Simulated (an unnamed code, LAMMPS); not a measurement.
**Structural relaxation of a frame of liquid Al9Ni from 1795 K (100 atoms)**

How does a frame of liquid Al9Ni from 1795 K (100 atoms) relax, and what do bonds and levels look like afterwards?

Calculated with the unnamed code; Kohn-Sham DFT, PBE, PAW (set soft_2), plane waves.

### Step 1. Starting point

The cell holds 100 atoms: 90 Al and 10 Ni. Its edges and angles: a = 12.363 Å, b = 12.363 Å, c = 12.363 Å, α = 90.0°, β = 90.0°, γ = 90.0°. 100 atoms (90 Al, 10 Ni) placed at random at 2.65 g/cm³, melted at 2295 K for 20 ps at fixed volume with the EAM Ni-Al-H potential (Angelo, Moody and Baskes, Modell. Simul. Mater. Sci. Eng. 3, 289 (1995)). Snapshot at the end of a hold of 20 ps at 1795 K and fixed volume.

Before any run, some limits are plain. The network of bonds at the start is that of the classical potential that made the cell.

### Step 2. Making the structure

A classical potential supplies the starting structure, since it reaches far longer times than DFT.

This step: classical MD, EAM Ni-Al-H potential (Angelo, Moody and Baskes, Modell. Simul. Mater. Sci. Eng. 3, 289 (1995)) (LAMMPS 22 Jul 2025 - Update 4).

The input, in.lmp:

```
# melt-quench of Al90Ni10
units metal
atom_style atomic
boundary p p p
region box block 0 12.3626 0 12.3626 0 12.3626
create_box 2 box
mass 1 26.9815   # Al
mass 2 58.6934   # Ni
create_atoms 1 random 90 285312 NULL overlap 1.92 maxtry 2000
create_atoms 2 random 10 285319 NULL overlap 1.92 maxtry 2000
pair_style eam/alloy
pair_coeff * * NiAlH_jea.eam.alloy Al Ni
neigh_modify delay 0 every 1 check yes
thermo_style custom step time temp pe press density
thermo_modify norm yes
timestep 0.002
thermo 100
min_style cg
minimize 1e-4 1e-4 200 2000
reset_timestep 0
velocity all create 2295 285313 mom yes dist gaussian
fix lim all nve/limit 0.05
fix lan all langevin 2295 2295 0.2 285314 zero yes
thermo 500
run 1000 post no
unfix lim
unfix lan
thermo 1666
fix md all nvt temp 2295 2295 0.2
run 10000 post no
unfix md
thermo 1666
fix md all nvt temp 2295 1795 0.2
run 5000 post no
unfix md
compute msd all msd com yes
thermo 2500
fix md all nvt temp 1795 1795 0.2
run 10000 post no
print "== T1795: mean square displacement over the hold $(c_msd[4]:%.2f) A^2"
unfix md
uncompute msd
write_dump all custom T1795.dump id type xs ys zs modify sort id
```

Launch:

```
> lmp -in in.lmp -log none -nocite
```

Numbers of over 12 decimals in the logs are rounded to 6 here.

What it wrote:

```text
LAMMPS (22 Jul 2025 - Update 4)
Created orthogonal box = (0 0 0) to (12.3626 12.3626 12.3626)
Created 90 atoms
Created 10 atoms
   Step          Time           Temp          PotEng         Press         Density
         0   0              0             -2.4985564      183316.73      2.6501842
        60   0.12           0             -3.4771462     -53771.748      2.6501842
Minimization stats:
  Stopping criterion = energy tolerance
  Energy initial, next-to-last, final =
     -2.49855636079553  -3.47681428017919  -3.47714617451564
  Force two-norm initial, final = 52.543801 0.48059503
  Iterations, force evaluations = 60 81
   Step          Time           Temp          PotEng         Press         Density
         0   0              2295          -3.4771462     -37169.299      2.6501842
       500   1              1837.853      -3.2699244      10547.914      2.6501842
[... 6 lines left out ...]
      4998   9.996          2215.7824     -3.2143674      36695.449      2.6501842
      6664   13.328         2390.4046     -3.2214443      34930.69       2.6501842
      8330   16.66          2475.647      -3.2580701      20988.788      2.6501842
      9996   19.992         2504.4475     -3.2390587      27936.804      2.6501842
[... 1 line left out ...]
   Step          Time           Temp          PotEng         Press         Density
[... 5 lines left out ...]
   Step          Time           Temp          PotEng         Press         Density
[... 2 lines left out ...]
     20000   40             1959.4307     -3.288467       12238.144      2.6501842
     22500   45             1826.5508     -3.2704403      14701.419      2.6501842
     25000   50             1674.2254     -3.2889142      9646.1852      2.6501842
     26000   52             1497.1175     -3.3034191      8285.6378      2.6501842
== T1795: mean square displacement over the hold 250.72 A^2
```

### Step 3. Single point at the start

The forces at the start show how far the geometry lies from a minimum of this functional.

The input, input.yaml:

```yaml
crystal:
  lattice:
    - [12.3626, 0.0, 0.0]
    - [0.0, 12.3626, 0.0]
    - [0.0, 0.0, 12.3626]
  atoms:
    - { symbol: Al, position: [0.2991, 0.77586, 0.00061] }
    - { symbol: Al, position: [0.13204, 0.4629, 0.15408] }
    - { symbol: Al, position: [0.04098, 0.31026, 0.88083] }
    - { symbol: Al, position: [0.9343, 0.24657, 0.58013] }
    - { symbol: Al, position: [0.39158, 0.314, 0.47487] }
    - { symbol: Al, position: [0.78343, 0.15553, 0.81785] }
    - { symbol: Al, position: [0.20781, 0.42186, 0.55629] }
    - { symbol: Al, position: [0.8843, 0.50494, 0.88094] }
    - { symbol: Al, position: [0.06928, 0.01522, 0.22127] }
    - { symbol: Al, position: [0.98902, 0.85796, 0.78019] }
    - { symbol: Al, position: [0.85747, 0.41757, 0.49814] }
    - { symbol: Al, position: [0.67462, 0.11035, 0.45405] }
    - { symbol: Al, position: [0.58636, 0.83982, 0.73452] }
    - { symbol: Al, position: [0.63452, 0.85259, 0.99918] }
    - { symbol: Al, position: [0.14131, 0.79821, 0.5685] }
    - { symbol: Al, position: [0.3167, 0.48399, 0.33006] }
    - { symbol: Al, position: [0.34308, 0.32544, 0.73744] }
    - { symbol: Al, position: [0.09259, 0.80509, 0.35382] }
    - { symbol: Al, position: [0.58527, 0.15727, 0.26021] }
    - { symbol: Al, position: [0.05996, 0.36497, 0.42452] }
    - { symbol: Al, position: [0.0176, 0.17513, 0.04552] }
    - { symbol: Al, position: [0.21255, 0.04109, 0.37967] }
    - { symbol: Al, position: [0.60525, 0.45404, 0.80859] }
    - { symbol: Al, position: [0.45699, 0.55487, 0.47472] }
    - { symbol: Al, position: [0.79414, 0.00052, 0.96888] }
    - { symbol: Al, position: [0.84525, 0.29344, 0.98017] }
    - { symbol: Al, position: [0.69992, 0.47587, 0.97528] }
    - { symbol: Al, position: [0.86948, 0.24183, 0.33184] }
    - { symbol: Al, position: [0.29368, 0.85725, 0.76618] }
    - { symbol: Al, position: [0.58592, 0.16783, 0.01351] }
    - { symbol: Al, position: [0.63957, 0.65081, 0.65457] }
    - { symbol: Al, position: [0.8022, 0.7292, 0.82979] }
    - { symbol: Al, position: [0.784, 0.95026, 0.73773] }
    - { symbol: Al, position: [0.37422, 0.46727, 0.10151] }
    - { symbol: Al, position: [0.14936, 0.65635, 0.78162] }
    - { symbol: Al, position: [0.82468, 0.60759, 0.63865] }
    - { symbol: Al, position: [0.13473, 0.611, 0.30548] }
    - { symbol: Al, position: [0.30332, 0.06003, 0.20148] }
    - { symbol: Al, position: [0.70565, 0.44575, 0.25794] }
    - { symbol: Al, position: [0.4452, 0.90265, 0.17789] }
    - { symbol: Al, position: [0.01362, 0.10462, 0.72232] }
    - { symbol: Al, position: [0.14302, 0.50057, 0.95935] }
    - { symbol: Al, position: [0.9145, 0.59467, 0.37358] }
    - { symbol: Al, position: [0.30483, 0.61271, 0.62968] }
    - { symbol: Al, position: [0.33763, 0.28906, 0.18723] }
    - { symbol: Al, position: [0.20993, 0.08167, 0.81714] }
    - { symbol: Al, position: [0.90517, 0.03015, 0.43403] }
    - { symbol: Al, position: [0.53776, 0.22826, 0.81916] }
    - { symbol: Al, position: [0.12917, 0.14077, 0.53917] }
    - { symbol: Al, position: [0.10067, 0.33351, 0.69749] }
    - { symbol: Al, position: [0.09828, 0.60682, 0.50692] }
    - { symbol: Al, position: [0.34309, 0.53468, 0.81682] }
    - { symbol: Al, position: [0.44437, 0.90836, 0.92496] }
    - { symbol: Al, position: [0.36234, 0.1049, 0.65511] }
    - { symbol: Al, position: [0.05628, 0.67804, 0.94916] }
    - { symbol: Al, position: [0.87167, 0.89831, 0.27063] }
    - { symbol: Al, position: [0.3424, 0.86109, 0.39299] }
    - { symbol: Al, position: [0.68261, 0.2005, 0.63428] }
    - { symbol: Al, position: [0.56209, 0.34308, 0.36049] }
    - { symbol: Al, position: [0.43111, 0.77282, 0.55048] }
    - { symbol: Al, position: [0.87064, 0.82633, 0.05267] }
    - { symbol: Al, position: [0.53978, 0.00676, 0.53778] }
    - { symbol: Al, position: [0.11569, 0.25711, 0.2208] }
    - { symbol: Al, position: [0.6843, 0.60923, 0.13527] }
    - { symbol: Al, position: [0.47944, 0.45317, 0.64032] }
    - { symbol: Al, position: [0.72281, 0.31633, 0.12494] }
    - { symbol: Al, position: [0.00503, 0.99829, 0.981] }
    - { symbol: Al, position: [0.422, 0.66546, 0.11822] }
    - { symbol: Al, position: [0.08807, 0.78801, 0.12233] }
    - { symbol: Al, position: [0.49159, 0.54117, 0.95659] }
    - { symbol: Al, position: [0.26895, 0.98554, 0.57432] }
    - { symbol: Al, position: [0.82831, 0.37916, 0.73186] }
    - { symbol: Al, position: [0.53333, 0.02462, 0.74115] }
    - { symbol: Al, position: [0.24074, 0.97538, 0.99278] }
    - { symbol: Al, position: [0.81042, 0.7106, 0.26156] }
    - { symbol: Al, position: [0.6131, 0.75977, 0.21549] }
    - { symbol: Al, position: [0.93873, 0.58291, 0.13446] }
    - { symbol: Al, position: [0.26899, 0.74109, 0.20629] }
    [... 16 atom lines left out ...]
    - { symbol: Ni, position: [0.27469, 0.67672, 0.45182], spin: 0.6 }
    - { symbol: Ni, position: [0.37006, 0.09855, 0.94556], spin: 0.6 }
    - { symbol: Ni, position: [0.51582, 0.29935, 0.13279], spin: 0.6 }
    - { symbol: Ni, position: [0.042, 0.15762, 0.37758], spin: 0.6 }
    - { symbol: Ni, position: [0.44319, 0.33668, 0.95968], spin: 0.6 }
    - { symbol: Ni, position: [0.48347, 0.55594, 0.27367], spin: 0.6 }
magnetization:
  spin_polarized: true
kpoints:
  mp_grid: { grid: [2, 2, 2] }
hamiltonian:
  xc: pbe
scf:
  occupations: { method: cold, width: 0.15 }
  lower_state_search: "off"
output:
  forces: true
```

Launch:

```
> dft run input.yaml --threads 16 --pin off --max-ram 31232MiB --backend cpu --events-out ev --progress --plain --runs-dir out
```

What it wrote:

```text
Engine: dft, aarch64-unknown-linux-gnu
Pseudopotentials: kind: paw
Pseudopotential: Al, paw, valence charge 3, recommended cutoff 420 eV (normal), Al.paw
Pseudopotential: Ni, paw, valence charge 18, recommended cutoff 420 eV (normal), Ni.paw
[... 5 lines on functional and potentials left out ...]
Crystal: 100 atoms, lattice volume = 1889.424 Å³
Basis set: ecut = 420 eV, 37073 PW (Γ), exchange–correlation on 180×180×180 points (8 copies of the dense FFT grid, shifted against one another)
Bands: 328, of which v1, the nominal top of the filled ones, is band 225 counted from 1 (224 counted from 0)
Symmetry: 1 space group operations
Space group: P1 (ITA 1), of the structure as read, at distance tolerance 1.2e-4 Å
Magnetic group: BNS 1.1 (UNI 1), of the structure as read, at distance tolerance 1.2e-4 Å
k-points: 8
[... 5 lines on functional and potentials left out ...]
Initial density: superposition of atomic densities (chi_scale 0.1, normalization cell)
Starting moments: Σ|m| = 6 μB on 10 of 100 sites
Initial wavefunctions: pseudopotential atomic-orbital guess
Functional: x = pbe(κ = 0.804, μ = 0.219515), c = pbe(β = 0.066725)
SCF iter   1: F=—  HF=-106768.404843 eV  |F-HF|=—  |Δ(HF+E_count)|=         —  Δρ=5.96e-2 (↑2.75e-2 ↓5.96e-2)  dr2=2.36e2  dr2_m=5.07e0  M=0.639 μB ∫|m|=0.960 μB  β_m=0.30  ethr=3.10e-3  ⟨swp⟩=8.3  Hψ=27153  notcnv=0
preconditioner: auto → Kerker (q_TF=auto, 2.148 Å⁻¹)  [metal: Δε(μ)=0.009 eV  Ē_g=6.355 eV  σ=0.150 eV  W_gap=0.04  n_scr=304 (ndim 8)  ℏωp=16.4 eV  f_vac=0.000  D(μ)=45.05/eV (n_scr^D=256)]
spin=Collinear: Kerker preconditioning applied to the charge; magnetization (m = ρ↑ − ρ↓) channel mixes plain (no charge-response kernel on spin).
SCF iter   2: F=—  HF=-106755.141822 eV  |F-HF|=—  |Δ(HF+E_count)|=    1.33e1  S|Δr|=    0.00e0  Δρ=4.48e-2 (↑4.48e-2 ↓3.62e-2)  dr2=8.64e1  dr2_m=6.56e-1  M=2.251 μB ∫|m|=3.132 μB  β_m=0.30  ethr=3.10e-3  ⟨swp⟩=3.1  Hψ=10291  notcnv=0  defer=1265
SCF iter   3: F=—  HF=-106750.931743 eV  |F-HF|=—  |Δ(HF+E_count)|=    4.21e0  S|Δr|=    0.00e0  Δρ=3.32e-2 (↑1.55e-2 ↓3.32e-2)  dr2=8.45e1  dr2_m=1.85e0  M=0.576 μB ∫|m|=1.088 μB  β_m=0.30  ethr=3.10e-3  ⟨swp⟩=2.7  Hψ=10111  notcnv=0  defer=1231
SCF iter   4: F=—  HF=-106743.789476 eV  |F-HF|=—  |Δ(HF+E_count)|=    7.14e0  S|Δr|=    0.00e0  Δρ=2.61e-2 (↑2.48e-2 ↓2.61e-2)  dr2=4.41e1  dr2_m=4.44e-1  M=1.430 μB ∫|m|=2.067 μB  β_m=0.30  ethr=3.10e-3  ⟨swp⟩=4.9  Hψ=8776  notcnv=0  defer=1228
SCF iter   5: F=—  HF=-106743.132286 eV  |F-HF|=—  |Δ(HF+E_count)|=   6.57e-1  S|Δr|=    0.00e0  Δρ=2.28e-2 (↑2.28e-2 ↓1.87e-2)  dr2=3.34e1  dr2_m=2.49e-1  M=1.281 μB ∫|m|=1.887 μB  β_m=0.30  ethr=3.10e-3  ⟨swp⟩=2.3  Hψ=9683  notcnv=0  defer=1238
SCF iter   6: F=—  HF=-106742.104203 eV  |F-HF|=—  |Δ(HF+E_count)|=    1.03e0  S|Δr|=    0.00e0  Δρ=1.14e-2 (↑1.14e-2 ↓5.99e-3)  dr2=5.56e0  dr2_m=2.73e-1  M=0.879 μB ∫|m|=1.437 μB  β_m=0.30  ethr=3.10e-3  ⟨swp⟩=2.0  Hψ=4656  notcnv=0  defer=1238
SCF iter   7: F=—  HF=-106741.890205 eV  |F-HF|=—  |Δ(HF+E_count)|=   2.14e-1  S|Δr|=    0.00e0  Δρ=5.77e-3 (↑3.16e-3 ↓5.77e-3)  dr2=5.65e-1  dr2_m=2.62e-1  M=0.617 μB ∫|m|=1.094 μB  β_m=0.30  ethr=1.24e-3  ⟨swp⟩=2.1  Hψ=5861  notcnv=0  defer=1235
SCF iter   8: F=—  HF=-106741.880523 eV  |F-HF|=—  |Δ(HF+E_count)|=   9.68e-3  S|Δr|=    0.00e0  Δρ=5.53e-3 (↑5.53e-3 ↓3.30e-3)  dr2=9.83e-1  dr2_m=1.46e-1  M=0.595 μB ∫|m|=1.027 μB  β_m=0.30  ethr=1.26e-4  ⟨swp⟩=2.1  Hψ=6853  notcnv=0  defer=1228
SCF iter   9: F=—  HF=-106741.865672 eV  |F-HF|=—  |Δ(HF+E_count)|=   1.49e-2  S|Δr|=    0.00e0  Δρ=4.14e-3 (↑4.14e-3 ↓3.06e-3)  dr2=5.26e-1  dr2_m=1.12e-1  M=0.482 μB ∫|m|=0.867 μB  β_m=0.30  ethr=1.26e-4  ⟨swp⟩=1.9  Hψ=5304  notcnv=0  defer=1228
SCF iter  10: F=—  HF=-106741.854464 eV  |F-HF|=—  |Δ(HF+E_count)|=   1.12e-2  S|Δr|=    0.00e0  Δρ=2.48e-3 (↑2.18e-3 ↓2.48e-3)  dr2=5.17e-2  dr2_m=8.21e-2  M=0.399 μB ∫|m|=0.736 μB  β_m=0.30  ethr=1.17e-4  ⟨swp⟩=1.7  Hψ=4387  notcnv=0  defer=1228
[...]
spin-set hold released at iteration 12 (site moments contracting): the magnetisation degrees of freedom join the quasi-Newton model from the next iteration; the mixer history was flushed
[...]
SCF iter  25: F=—  HF=-106741.871812 eV  |F-HF|=—  |Δ(HF+E_count)|=   4.93e-7  S|Δr|=    0.00e0  Δρ=2.07e-5 (↑2.05e-5 ↓2.07e-5)  dr2=3.10e-5  dr2_m=2.67e-7  M=0.000 μB ∫|m|=0.002 μB  β_m=0.28  ethr=8.90e-9  ⟨swp⟩=1.9  Hψ=4416  notcnv=0  defer=1228
SCF iter  26: F=—  HF=-106741.871810 eV  |F-HF|=—  |Δ(HF+E_count)|=   1.59e-6  S|Δr|=    0.00e0  Δρ=4.34e-6 (↑4.34e-6 ↓4.17e-6)  dr2=8.47e-7  dr2_m=1.24e-7  M=-0.000 μB ∫|m|=0.002 μB  β_m=0.51  ethr=6.89e-9  ⟨swp⟩=1.1  Hψ=4059  notcnv=0  defer=1228
SCF iter  27: F=—  HF=-106741.871811 eV  |F-HF|=—  |Δ(HF+E_count)|=   2.84e-7  S|Δr|=    0.00e0  Δρ=8.59e-6 (↑8.59e-6 ↓7.39e-6)  dr2=4.24e-6  dr2_m=4.61e-8  M=-0.000 μB ∫|m|=0.001 μB  β_m=0.51  ethr=1.88e-10  ⟨swp⟩=2.0  Hψ=7285  notcnv=0  defer=1228
SCF iter  28: F=—  HF=-106741.871811 eV  |F-HF|=—  |Δ(HF+E_count)|=   1.88e-7  S|Δr|=    0.00e0  Δρ=4.04e-6 (↑2.23e-6 ↓4.04e-6)  dr2=5.50e-7  dr2_m=4.78e-8  M=-0.000 μB ∫|m|=0.001 μB  β_m=0.54  ethr=1.88e-10  ⟨swp⟩=2.0  Hψ=7574  notcnv=0  defer=1228
SCF iter  29: F=—  HF=-106741.871811 eV  |F-HF|=—  |Δ(HF+E_count)|=   1.34e-7  S|Δr|=    0.00e0  Δρ=6.35e-6 (↑6.35e-6 ↓6.23e-6)  dr2=2.50e-6  dr2_m=1.65e-8  M=-0.000 μB ∫|m|=0.001 μB  β_m=0.35  ethr=1.22e-10  ⟨swp⟩=2.0  Hψ=7298  notcnv=0  defer=1228  recentre
SCF iter  30: F=—  HF=-106741.871811 eV  |F-HF|=—  |Δ(HF+E_count)|=   1.37e-7  S|Δr|=    0.00e0  Δρ=1.81e-6 (↑1.77e-6 ↓1.81e-6)  dr2=1.59e-7  dr2_m=1.73e-8  M=-0.000 μB ∫|m|=0.000 μB  β_m=0.38  ethr=1.22e-10  ⟨swp⟩=2.0  Hψ=7234  notcnv=0  defer=1228
SCF iter  31: F=—  HF=-106741.871811 eV  |F-HF|=—  |Δ(HF+E_count)|=   1.89e-8  S|Δr|=    0.00e0  Δρ=2.41e-6 (↑2.36e-6 ↓2.41e-6)  dr2=3.47e-7  dr2_m=7.81e-9  M=-0.000 μB ∫|m|=0.000 μB  β_m=0.27  ethr=2.22e-11  ⟨swp⟩=3.0  Hψ=12509  notcnv=0
iter 32 did not close the SCF: its close was put off for a magnetic moment that had not settled (scf_convergence_deferred on its scf_iter line)
SCF iter  32: F=-106741.871811 eV  HF=-106741.871811 eV  |F-HF|=2.36e-8  |Δ(HF+E_count)|=   1.55e-8  S|Δr|=    0.00e0  Δρ=6.78e-7 (↑6.78e-7 ↓4.62e-7)  dr2=2.61e-8  dr2_m=5.15e-10  M=-0.000 μB ∫|m|=0.000 μB  β_m=0.30  ethr=2.22e-11  ⟨swp⟩=2.0  Hψ=13834  notcnv=0
SCF iter  33: F=-106741.871811 eV  HF=-106741.871811 eV  |F-HF|=1.72e-8  |Δ(HF+E_count)|=  9.02e-10  S|Δr|=    0.00e0  Δρ=5.44e-7 (↑5.44e-7 ↓5.15e-7)  dr2=1.85e-8  dr2_m=2.98e-10  M=-0.000 μB ∫|m|=0.000 μB  ethr=5.80e-12  ⟨swp⟩=1.2  Hψ=10778  notcnv=0
WARN: the starting moments were not kept: the SCF closed with an absolute magnetisation of 5.0e-5 μB, where they sum to 6 μB in size (10 sites). That is at most 0.1 of that sum. Measured as dr2_m measures the in/out step, that magnetisation stands 2.4e-10 eV from none, [...]
SCF 1 converged in 33 iterations: F = -106741.871811 eV  dr2 = 1.85e-8
  greatest PAW one-centre occupation: 1.001 electrons in one spin orbital (limit 2), on the Ni atom at site 95 (counted from 0), in its partial waves of l = 1
this state was not tested for a lower state beside it, because cold or Methfessel-Paxton smearing, or corrected tetrahedra, fill the levels in a way that the test cannot read (fill_not_monotonic; see scf.lower_state_search)
SCF converged after 33 iterations
Magnetization: -0.0000 μB (225.0000 up, 225.0000 down)
Absolute magnetization: 0.0001 μB (∫|ρ↑−ρ↓|, with the PAW one-centre terms)
Spin contamination: 0.0000 ħ² per cell (⟨S²⟩ above its minimum at these occupations)
Per-site moments (μB) at R_I (Å): [(6.894291180048503e-9, 1.034154), (-3.0897013517325486e-9, 0.951009), (-1.3074864899183326e-8, 0.990381), (-1.3028538385917476e-9, 1.043435), (-1.369868437615417e-7, 1.021795), [...]
Free energy (F): -106741.871811 eV
Harris-Foulkes:  -106741.871811 eV  (|F-HF|=1.72e-8)
Internal energy: -106741.872404 eV  (E = F + TS)
E sigma→0 (E₀):  -106741.872008 eV
Entropy (-TS):   0.000593 eV (0.006 meV/atom)
Fermi energy:    6.601181 eV
Step filling:    the computed levels leave a gap of 0.0024 eV = 0.0 smearing widths at the electron count; against every level under it full and every level over it empty, smearing changes F+E_penalty+E_count by -4.264 meV and its σ→0 estimate by -4.462 meV
--- Per-component energies (eV) ---
  E_band       = -4200.438452
  E_kinetic    = 4791.155254
  E_local      = -78684.783930  (includes V_loc(G=0)·N_el)
  E_nonlocal   = 7361.017396
  E_hartree    = 35804.021358
  E_xc         = -4359.502206
  E_vxc        = -3611.575310  (∫ρ·V_xc dr)
  E_paw        = -58404.757918  (= ΣΔE_a)
  E_vpaw       = -5664.273008  (= ΣTr[D̂ρ^β])
  E_aug_tail   = 0.004882  (compensation charges beyond the density's cutoff)
  E_ewald      = -13249.027238
  E_smearing   = 0.000593  (= −TS)
  E_closure    = -0.000000  (closes the sum)
  Σ components = -106741.871811   (vs F -106741.871811, Δ=0.00e0)
--- Forces (eV/Å), atoms counted from 1 ---
  atom   1  Al    -1.37656309    -0.34567650    -0.35417563
  atom   2  Al     2.93618580     0.41352852     0.43237590
  atom   3  Al    -0.29373467     0.03023868     1.15000436
  atom   4  Al    -0.18825534    -0.93470032    -0.43560786
  atom   5  Al    -0.70279778    -0.15155347     0.40418174
  atom   6  Al     0.00727827     0.20989040     0.01999188
  atom   7  Al     1.23445405     0.25780908    -0.54193563
  atom   8  Al     1.01918639     0.92787288     0.49861552
  atom   9  Al    -0.30556091    -0.04189533    -0.19152532
  atom  10  Al     0.49613955    -0.25331640     0.97008169
  atom  11  Al     0.14246975     0.54698403    -0.33142261
  atom  12  Al     1.82185424     0.77187270    -1.95103620
  atom  13  Al     0.49935013    -1.20070759    -0.02765955
  atom  14  Al     0.24151787    -0.55407350     0.14141492
[...]
atom  99  Ni    -0.43268224    -0.08879307    -0.73649098
  atom 100  Ni     0.95087040    -2.17948970    -0.82750771
  max |Σ_I F_I| component: 3.51e-5 eV/Å
```

The job ended after 2.4 min (16 threads of Arm Neoverse V2, shared host; peak memory 25 GiB; 38 min of CPU time).

In the SCF lines HF is the Harris–Foulkes energy and dr2 the Hartree energy of the density residual, in eV; the loop may stop once dr2 is under the threshold and the program's other checks hold. Hψ counts applications of the Hamiltonian.

The program notes that starting moments were not kept, it cut back its work space to fit the memory limit and the stability of the SCF solution was not settled.

The run gave:

```
free energy            : -106741.8718 eV
free energy per atom   : -1067.4187 eV/atom
SCF cycles             : 33
r.m.s. force component : 1.008 eV/Å
longest force          : 5.204 eV/Å
Fermi energy           : 6.601 eV
```

The r.m.s. force component of 1.0 eV/Å sets the starting point.

Neighbours are counted within 3.48 Å (Al-Al), 3.48 Å (Al-Ni), 3.48 Å (Ni-Ni), cutoffs set anew for this text.

Length of the force by element and coordination:

```csv
element,coordination,atoms,mean length of the force (eV/Å),spread,least,most
Al,all,90,1.48,0.970,0.211,5.20
Al,6,3,1.77,0.294,1.36,2.06
Al,7,2,1.32,0.201,1.12,1.52
Al,8,20,1.48,0.828,0.211,3.00
Al,9,25,1.51,0.9,0.371,5.15
Al,10,22,1.58,1.31,0.274,5.20
Al,11,12,1.35,0.951,0.363,3.89
Al,12,6,1.23,0.339,0.922,1.76
Ni,all,10,1.30,0.717,0.570,2.74
Ni,8,1,1.55,0,1.55,1.55
Ni,9,2,0.906,0.150,0.756,1.06
Ni,10,3,1.94,0.975,0.570,2.74
Ni,11,3,0.841,0.0163,0.819,0.859
Ni,12,1,1.31,0,1.31,1.31
```

[end of part 1 of 3]

[Logs are printed without paths, hosts, clocks, repeated set-up lines and the standing remarks that a program may print on its own settings, such as how far it seeks lower states.]

[Hosts, paths, dates, database ids (printed as entryN), source tags and the programs' standing remarks are cut or masked in the printed files.]
